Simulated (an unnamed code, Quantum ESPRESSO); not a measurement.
## InP (111), zinc blende: biaxial strain and the free axis

A thin film takes the in-plane lattice of its substrate and is free along the normal. How do the free axis and the stress follow the misfit? The strained cell has c along the film normal; unstrained it is a = 4.1568 Å, b = 4.1568 Å, c = 10.1821 Å, α = 90.00°, β = 90.00°, γ = 120.00°, with 6 atoms.

Calculated with the unnamed code, PBEsol, PAW files of the set soft_1, cutoff 600 eV, Fermi–Dirac smearing 0.02 eV, k-mesh 8×8×3, no spin polarisation, no spin-orbit coupling.

Relaxed positions at 0 %:

```
atom       x       y       z
  In  0.0000  0.0000  0.0000
  In  0.3333  0.6667  0.3333
  In  0.6667  0.3333  0.6667
   P  0.0000  0.0000  0.7500
   P  0.3333  0.6667  0.0833
   P  0.6667  0.3333  0.4167
```

| ε∥ (%) | a (Å) | c (Å) | ε⊥ (%) | σ (GPa, tension positive) |
| --- | --- | --- | --- | --- |
| −3 | 4.0321 | 10.3768 | 1.912 | −4.54 |
| −2 | 4.0737 | 10.3106 | 1.262 | −2.95 |
| −1 | 4.1153 | 10.2470 | 0.637 | −1.43 |
| 0 | 4.1568 | 10.1821 | 0.000 | −0.01 |
| 1 | 4.1984 | 10.1201 | −0.609 | 1.34 |
| 3 | 4.2815 | 10.0034 | −1.755 | 3.76 |

**Question.** A film of this kind shows the reflection with d = c/9 at 2θ = 87.116° (Cu Kα1, λ = 1.5406 Å). What are its in-plane strain and stress?

Least squares with y = y0 + y1 ε + y2 ε² (ε in %) gives ε⊥ = 0.004 + (−0.6124) ε + (0.0083) ε² and σ = −0.01 + (1.384) ε + (−0.043) ε² GPa. The linear terms put the ratio of free to applied strain at −0.612 and the biaxial modulus at 138 GPa.

Bragg's law gives c = 9λ/(2 sin θ) = 10.0607 Å, so ε⊥ = −1.193 %. Solving the quadratic for the root near zero gives ε∥ = 2.01 % and σ = 2.60 GPa. The run was made at +2 % and its stress is 2.60 GPa.

The negative ε² term means that the crystal stiffens in compression and softens in tension.

The same fit over all rows at other levels or in other programs gives the strain ratio = −0.610 with PBEsol (Quantum ESPRESSO, GBRV) and −0.613 with PBEsol (Quantum ESPRESSO, PseudoDojo).

Wall times in the study that this comes from, which may hold more runs than are used here (PBEsol, InP), on shared hosts:

| program | run | atoms | k-mesh | cutoff | hardware | runs | wall time |
| --- | --- | --- | --- | --- | --- | --- | --- |
| unnamed code | cell relaxation | 2 | 8×8×8 | 600 eV | 8 threads of Arm Neoverse V1 | 1 | 3.1 s |
| unnamed code | cell relaxation and bands | 6 | 8×8×3 | 600 eV | 8 threads of Arm Neoverse V1 | 7 | 13 to 18 s each |

[Logs are printed without paths, hosts, clocks, repeated set-up lines and the standing remarks that a program may print on its own settings, such as how far it seeks lower states.]

[This study's Quantum ESPRESSO runs used version 7.5.]
